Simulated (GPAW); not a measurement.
**Optical response of HgSe**

Aim: the dielectric function of HgSe, and the optical constants that follow from it.

Program: GPAW 26.7.0. Level of theory: DFT, LDA, plane-wave PAW (GPAW data sets), scalar-relativistic, RPA, optical limit. Results are calculated unless marked as measured.

## 1. Starting point

The structure is cubic, space group F-43m (No. 216). Conventional cell: a = 6.078 Å, b = 6.078 Å, c = 6.078 Å, α = 90.00°, β = 90.00°, γ = 90.00°. Hg has 4 Se at 2.63 Å nearest. Nearest to Se lie 4 Hg at 2.63 Å. Farther neighbours and most contacts between anions are not listed.

## 2. Ground state

The self-consistent density comes first; it also tells whether there is a gap, which decides the occupations and the need for a Drude term.

This step: DFT, LDA, plane-wave PAW (GPAW data sets), scalar-relativistic, ground state (GPAW 26.7.0).

Contents of gs.py:

```python
from ase import Atoms
from ase.dft.bandgap import bandgap
from gpaw import GPAW, PW, FermiDirac

atoms = Atoms(['Hg', 'Se'],
              cell=[[0.000000000000, 3.039000000000, 3.039000000000],
                    [3.039000000000, 0.000000000000, 3.039000000000],
                    [3.039000000000, 3.039000000000, 0.000000000000]],
              scaled_positions=[[0.000000000000, 0.000000000000, 0.000000000000],
                                [0.750000000000, 0.750000000000, 0.750000000000]],
              pbc=[True, True, True])
atoms.calc = GPAW(mode=PW(400), xc='LDA', kpts={'size': (6, 6, 6), 'gamma': True},
                  occupations=FermiDirac(0.05), maxiter=150, txt='gs.txt')
print('energy (eV)', atoms.get_potential_energy())
print('Fermi level (eV)', atoms.calc.get_fermi_level())
print('valence electrons', atoms.calc.get_number_of_electrons())
print('gap (eV)', bandgap(atoms.calc, output=None)[0])
print('direct gap (eV)', bandgap(atoms.calc, direct=True, output=None)[0])
atoms.calc.write('gs.gpw')
```

Run with:

```sh
$ OMP_NUM_THREADS=1 python gs.py
```

Numbers of over 12 decimals in the logs are rounded to 6 here.

Output:

```text
__  _  _
 | _ |_)|_||  |
 |__||  | ||/\| - 26.7.0

Versions:
  Python: 3.12.14
  ASE:    3.29.0
  Numpy:  2.5.5
  Scipy:  1.18.1
  Libxc:  7.0.0

Input parameters:
  mode=PW(ecut=400.0),
  kpts=MonkhorstPack(size=(6, 6, 6), gamma=True),
  maxiter=150,
  occupations=Occupations(name='fermi-dirac', width=0.05, fixmagmom=False),
  xc=XC(name='LDA')

Diagonalizing LCAO Hamiltonian
Converting LCAO to pw mode

                     Se

       Hg

Atoms  # Å, Bohr magnetons
|   | symbol |        x |        y |        z |    initial magnetic moments |
| 0 |     Hg | 0.000000 | 0.000000 | 0.000000 | ( 0.0000,  0.0000,  0.0000) |
| 1 |     Se | 4.558500 | 4.558500 | 4.558500 | ( 0.0000,  0.0000,  0.0000) |

Unit cell  # Å
| periodic |        x |        y |        z |  lengths |    angles |
|      yes | 0.000000 | 3.039000 | 3.039000 | 4.297795 | 60.000000 |
|      yes | 3.039000 | 0.000000 | 3.039000 | 4.297795 | 60.000000 |
|      yes | 3.039000 | 3.039000 | 0.000000 | 4.297795 | 60.000000 |

Number of symmetries: 24
Symmetry operations  # r_c * U_cc + t_c -> r_c
|    | kind |            matrix            |
|  0 |  E   |  1, 0, 0,  0, 1, 0,  0, 0, 1 |
|  1 |  σ   |  1, 0, 0,  0, 0, 1,  0, 1, 0 |
|  2 |  σ   |  1, 0,-1,  0, 1,-1,  0, 0,-1 |
|  3 |  C3  |  1, 0,-1,  0, 0,-1,  0, 1,-1 |
|  4 |  C3  |  1,-1, 0,  0,-1, 1,  0,-1, 0 |
|  5 |  σ   |  1,-1, 0,  0,-1, 0,  0,-1, 1 |
|  6 |  σ   |  0, 1, 0,  1, 0, 0,  0, 0, 1 |
|  7 |  C3  |  0, 1, 0,  0, 0, 1,  1, 0, 0 |
|  8 |  C2  |  0, 1,-1,  1, 0,-1,  0, 0,-1 |
|  9 |  S4  |  0, 1,-1,  0, 0,-1,  1, 0,-1 |
| 10 |  C3  |  0, 0, 1,  1, 0, 0,  0, 1, 0 |
| 11 |  σ   |  0, 0, 1,  0, 1, 0,  1, 0, 0 |
| 12 |  S4  |  0, 0,-1,  1, 0,-1,  0, 1,-1 |
| 13 |  C3  |  0, 0,-1,  0, 1,-1,  1, 0,-1 |
| 14 |  S4  |  0,-1, 1,  1,-1, 0,  0,-1, 0 |
| 15 |  C2  |  0,-1, 1,  0,-1, 0,  1,-1, 0 |
| 16 |  C3  |  0,-1, 0,  1,-1, 0,  0,-1, 1 |
| 17 |  S4  |  0,-1, 0,  0,-1, 1,  1,-1, 0 |
| 18 |  S4  | -1, 1, 0, -1, 0, 1, -1, 0, 0 |
| 19 |  C3  | -1, 1, 0, -1, 0, 0, -1, 0, 1 |
| 20 |  C3  | -1, 0, 1, -1, 1, 0, -1, 0, 0 |
| 21 |  S4  | -1, 0, 1, -1, 0, 0, -1, 1, 0 |
| 22 |  σ   | -1, 0, 0, -1, 1, 0, -1, 0, 1 |
| 23 |  C2  | -1, 0, 0, -1, 0, 1, -1, 1, 0 |

BZ-sampling:
  Number of BZ points: 216
  Number of IBZ points: 16

  Monkhorst-Pack size: [6, 6, 6]
  Monkhorst-Pack shift: [0.083333, 0.083333, 0.083333]

K-points  # in reciprocal-cell coordinates
|     |                                coordinates |     weight |
|   0 | (  0.00000000,   0.00000000,   0.00000000) | 0.00462963 |
|   1 | (  0.16666667,   0.16666667,   0.00000000) | 0.02777778 |
|   2 | (  0.16666667,   0.16666667,   0.16666667) | 0.03703704 |
|   3 | (  0.33333333,   0.16666667,   0.16666667) | 0.05555556 |
|   4 | (  0.33333333,   0.33333333,  -0.33333333) | 0.05555556 |
|   5 | (  0.33333333,   0.33333333,   0.00000000) | 0.02777778 |
|   6 | (  0.33333333,   0.33333333,   0.16666667) | 0.11111111 |
|   7 | (  0.33333333,   0.33333333,   0.33333333) | 0.03703704 |
|   8 | (  0.50000000,   0.33333333,  -0.33333333) | 0.11111111 |
|   9 | (  0.50000000,   0.33333333,  -0.16666667) | 0.05555556 |
| ... |                                            |            |
|  15 | (  0.50000000,   0.50000000,   0.50000000) | 0.01851852 |

Plane wave coefficients: 1034
Cutoff: 400.0 eV

Spin-components: 1 (collinear spins)
Bands:           16
Projectors:      11
Spin-degeneracy: 2
Datatype:        complex128

Parallelization:
  kpt:    1
  domain: 1
  band:   1

Density:
  Valence electrons: 24.0
  Components: 1
  Grid points: [20 20 20]
  Charge: 0.0  # |e|

Potential:
  Grid points: [20 20 20]

species:
  Hg:
    name:    Mercury
    id:
    Z:       80.0
    valence: 18
    core:    62
    charge:  0.0  # [|e|]
    compensation charges:
      type: gauss
      rc: 0.41  # [Å]
      lmax: 2
    cutoffs:
      filter: 2.17  # [Å]
      core: 2.06  # [Å]
    projectors
    | kind |    occ | energy [eV] | rcut [Å] |
    |   6s |  2.000 |      -7.094 |    1.307 |
    |   5p |  6.000 |     -66.817 |    1.291 |
    |   6p |  0.000 |      -1.195 |    1.291 |
    |   5d | 10.000 |     -10.099 |    1.302 |
    |    s |        |      20.118 |    1.307 |
    |    d |        |      17.112 |    1.302 |

    Using partial waves for Hg as LCAO basis

  Se:
    name:    Selenium
    id:
    Z:       34.0
    valence: 6
    core:    28
    charge:  0.0  # [|e|]
    compensation charges:
      type: gauss
      rc: 0.27  # [Å]
      lmax: 2
    cutoffs:
      filter: 1.77  # [Å]
      core: 2.67  # [Å]
    projectors
    | kind |    occ | energy [eV] | rcut [Å] |
    |   4s |  2.000 |     -17.472 |    0.847 |
    |   4p |  4.000 |      -6.656 |    1.005 |
    |    s |        |       9.739 |    0.847 |
    |    p |        |      20.555 |    1.005 |
    |    d |        |       0.000 |    0.847 |

    Using partial waves for Se as LCAO basis

Reference energy: -598882.134720  # eV

eigensolver:
  PPCG
  Converge bands: occupied
  niter=2

density mixing:
  MSR1-Mixer
  Pratt-step length: 0.05
  Maximum mixing coefficient: 0.75
  Old densities: 10
  SVD Regularization: 0.005
  Good broyden scale: 1.0
  Trust region scale: 1.0
  Backstep threshold: 4.0
  History deletion threshold: 6.0
  Fourier metric: weight=20.0, sigma=0.015

occupation numbers:
  Fermi-Dirac:
    width: 0.0500  # eV

poisson solver:
  ecut: 3200.0  # eV

xc functional:
  name: None

convergence criteria:
- Maximum [total energy] change in last 3 cyles: 0.0005 eV / valence electron
- Maximum integral of absolute [dens]ity change: 0.0001 electrons / valence electron
- Maximum integral of absolute [eigenst]ate change: 4e-08 eV^2 / valence electron
maximum number of iterations: 150

SCF iterations
|iter     |      energy | eigst |  dens |
|iter:   1||   -6.442641 | -0.15 |       |
|iter:   2||   -6.384127 | -2.24 | -1.40 |
|iter:   3||   -6.218821 | -1.77 | -1.44 |
|iter:   4||   -6.224969 | -2.78 | -1.90 |
|iter:   5||   -6.227985c| -3.40 | -2.28 |
|iter:   6||   -6.228131c| -4.97 | -3.31 |
|iter:   7||   -6.228152c| -5.53 | -3.73 |
|iter:   8||   -6.228152c| -6.79 | -4.33c|
|iter:   9||   -6.228152c| -7.79c| -5.04c|

Converged in 9 steps
SCF loop duration: 3.716 s (0.413 s/step)
Energy contributions relative to reference atoms: (reference = -598882.134720)

Energy contributions:
  Kinetic:          27.878133
  Coulomb:         -22.807172
  Zero:             -2.206639
  External:          0.000000
  Xc:               -9.091981
  Entropy:          -0.000987
  Spinorbit:         0.000000
  ----------------------------
  Free energy:      -6.228645
  Extrapolated:     -6.228152

dipole moment: (-17.592301, -17.592301, -17.592301)  # |e|*Ang

Fermi level: 4.185
Eigenvalues  # (at kpt = [0.000, 0.000, 0.000])
| band index |      eig [eV] | occ [0-2] |
|          0 |       -58.947 |     2.000 |
|        ... |               |           |
|          5 |        -3.137 |     2.000 |
|          6 |        -3.137 |     2.000 |
|          7 |        -2.412 |     2.000 |
|          8 |        -2.412 |     2.000 |
|          9 |         3.093 |     2.000 |
|         10 |         4.148 |     1.356 |
|         11 |         4.148 |     1.356 |
|         12 |         4.148 |     1.356 |
|         13 |         9.551 |     0.000 |
|         14 |         9.551 |     0.000 |
|         15 |         9.551 |     0.000 |

No gap
No difference between direct/indirect transitions

--- standard output ---
energy (eV) -6.228152
Fermi level (eV) 4.185021
valence electrons 24.0
gap (eV) 0.0
direct gap (eV) 0.0
```

It took 5.6 s on 1 thread of Arm Neoverse V1, shared host; peak memory 0.13 GiB.

Numbers from this step:

| Item | Value |
| --- | --- |
| energy | -6.228 eV |
| Fermi energy | 4.185 eV |
| electrons | 24 |

There are states at the Fermi level within the smearing, so the occupations stay smeared and the carriers get a Drude term.

## 3. Bands for the response

The response needs many more empty bands than the density does.

This step: DFT, LDA, plane-wave PAW (GPAW data sets), scalar-relativistic, bands at fixed density (GPAW 26.7.0).

Contents of nscf.py:

```python
from ase.dft.bandgap import bandgap
from gpaw import GPAW, FermiDirac

calc = GPAW('gs.gpw').fixed_density(kpts={'size': (13, 13, 13), 'gamma': True}, nbands=47, convergence={'bands': 41},
                                    occupations=FermiDirac(0.05), txt='nscf.txt')
print('gap (eV)', bandgap(calc, output=None)[0])
print('direct gap (eV)', bandgap(calc, direct=True, output=None)[0])
print('top band over the Fermi level (eV)', min(calc.get_eigenvalues(kpt=k)[40] for k in range(len(calc.get_ibz_k_points()))) - calc.get_fermi_level())
calc.write('full.gpw', mode='all')
```

Run with:

```sh
$ OMP_NUM_THREADS=1 python nscf.py
```

Output:

```text
Diagonalizing LCAO Hamiltonian
Converting LCAO to pw mode
convergence criteria:
- Maximum integral of absolute [eigenst]ate change: 4e-08 eV^2 / valence electron
maximum number of iterations: 150

SCF iterations
|iter     |      energy | eigst |  dens |
|iter:   1||             | +3.42 |       |
|iter:   2||             | +2.06 |       |
|iter:   3||             | +1.05 |       |
|iter:   4||             | -0.04 |       |
|iter:   5||             | -1.00 |       |
|iter:   6||             | -1.91 |       |
|iter:   7||             | -2.77 |       |
|iter:   8||             | -3.67 |       |
|iter:   9||             | -4.54 |       |
|iter:  10||             | -5.37 |       |
|iter:  11||             | -6.17 |       |
|iter:  12||             | -6.86 |       |
|iter:  13||             | -7.53c|       |
SCF steps: 13
  __  _  _
 | _ |_)|_||  |
 |__||  | ||/\| - 26.7.0

Versions:
  Python: 3.12.14
  ASE:    3.29.0
  Numpy:  2.5.5
  Scipy:  1.18.1
  Libxc:  7.0.0

Input parameters:
  mode=PW(ecut=400.0),
  convergence={'bands': 41},
  gpts=array([20, 20, 20]),
  kpts=MonkhorstPack(size=(13, 13, 13), gamma=True),
  maxiter=150,
  nbands=47,
  occupations=Occupations(name='fermi-dirac', width=0.05, fixmagmom=False),
  parallel={},
  xc=XC(name='LDA')

--- standard output ---
gap (eV) 0.0
direct gap (eV) 0.0
top band over the Fermi level (eV) 31.751740
```

The job ended after 76 s (1 thread; peak memory 0.22 GiB).

(Continued in part 2 of 2.)

[Machine, clock and banner lines and Python warnings are left out of the logs.]

[Logs are printed without paths, hosts, clocks, repeated set-up lines and the standing remarks that a program may print on its own settings, such as how far it seeks lower states.]

[Hosts, paths, dates, database ids (printed as entryN), source tags and the programs' standing remarks are cut or masked in the printed files.]
